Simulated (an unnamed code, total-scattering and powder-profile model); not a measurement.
# What does this PDF say?

The sample is crystalline Mg3RuS. G(r) = 4πr[ρ(r) − ρ₀] is calculated in real space: each pair gives a Gaussian of variance (Ui + Uj)(1 − δ₂/r² + Qbroad²r²) and weight bi bj/⟨b⟩², damped by exp(−(Qdamp r)²/2) and cut at Qmax. Settings: X-ray weights (bi = Z), Uiso Ru 0.0044, S 0.0063, Mg 0.0071 Å², Qmax 18 Å⁻¹, Qdamp 0.03 Å⁻¹, Qbroad 0.017 Å⁻¹, δ₂ 2.5 Å², r up to 12.0 Å.

r (Å), G (Å⁻²) and a bar:
```
     0.90      -0.60 ###########
     1.10      -0.60 ###########
     1.20      -0.71 ###########
     1.40      -0.84 ###########
     1.50      -0.81 ###########
     1.70      -1.15 ##########
     1.80      -0.97 ###########
     2.00      -1.46 ##########
     2.20      -0.29 ############
     2.30       0.47 ##############
     2.50      -0.67 ###########
     2.60      -1.83 #########
     2.80      -1.31 ##########
     3.00      -2.44 #######
     3.10      -0.45 ############
     3.30       7.85 ##############################
     3.40       4.89 #######################
     3.60      -2.57 #######
     3.70      -2.38 #######
     3.90      -0.17 ############
     4.10       2.90 ###################
     4.20      -0.09 #############
     4.40      -2.97 ######
     4.50      -0.33 ############
     4.70       3.58 #####################
     4.80       1.14 ###############
     5.00      -3.32 #####
     5.20       0.57 ##############
     5.30      -0.86 ###########
     5.50      -1.42 ##########
     5.60       2.78 ###################
     5.80       5.60 #########################
     6.00      -4.27 ###
     6.10      -3.72 #####
     6.30      -4.32 ###
     6.40      -3.33 #####
     6.60       6.08 ##########################
     6.70       2.40 ##################
     6.90      -1.84 #########
     7.10      -2.36 ########
     7.20      -1.36 ##########
     7.40       3.26 ####################
     7.50       0.91 ###############
     7.70       2.95 ###################
     7.90       0.11 #############
     8.00      -0.92 ###########
     8.20      -0.79 ###########
     8.30      -2.78 #######
     8.50      -2.14 ########
     8.60       2.62 ##################
     8.80       6.69 ###########################
     9.00      -4.97 ##
     9.10      -5.63 
     9.30      -2.41 #######
     9.40      -2.42 #######
     9.60      -2.25 ########
     9.70      -1.28 ##########
     9.90       3.16 ####################
    10.10       0.93 ###############
    10.20       0.45 ##############
    10.40       5.45 #########################
    10.50       4.64 #######################
    10.70      -2.61 #######
    10.90      -0.61 ###########
    11.00      -0.99 ###########
    11.20      -5.79 
    11.30      -2.00 ########
    11.50       3.24 ####################
    11.60      -1.41 ##########
    11.80       3.23 ####################
```

Q: Which pairs make the first peaks, at what distances and how many?

| maximum (Å) | G (Å⁻²) | heaviest pairs near it |
| --- | --- | --- |
| 2.34 | 0.5 | S–Mg 2.336 Å, 6 per S on average |
| 3.30 | 7.8 | Ru–Mg 3.304 Å, 12 per Ru on average; Mg–Mg 3.304 Å, 8 per Mg on average |
| 4.06 | 3.2 | Ru–S 4.046 Å, 8 per Ru on average |

Weights bi bj/⟨b⟩² an atom pair: Ru–Ru 5.25, Ru–S 1.91, Ru–Mg 1.43, S–S 0.69, S–Mg 0.52, Mg–Mg 0.39.

Below the shortest distance G follows −4πρ₀r with ρ₀ = 0.0490 Å⁻³, a slope of -0.616 Å⁻³. The cut at Qmax adds ripples of period 2π/Qmax = 0.35 Å.

The structure:

Space group Pm-3m (no. 221), a = 4.6724 Å.

```
site  atom    x    y    z
  1a    Ru    0    0    0
  1b     S  1/2  1/2  1/2
  3c    Mg  1/2  1/2    0
```

The structure is made up (other elements in a known structure type) and was relaxed with DFT (PBE) in that symmetry; it need not be stable.

Cost of the run (unnamed code, cell relaxation, PBE, Mg3RuS, 5 atoms, k-mesh 6×6×6, cutoff 420 eV): 5 s of wall time on 4 threads of Arm Neoverse V2, shared host.

[Logs are printed without paths, hosts, clocks, repeated set-up lines and the standing remarks that a program may print on its own settings, such as how far it seeks lower states.]

[A formula made up here can match a known compound.]
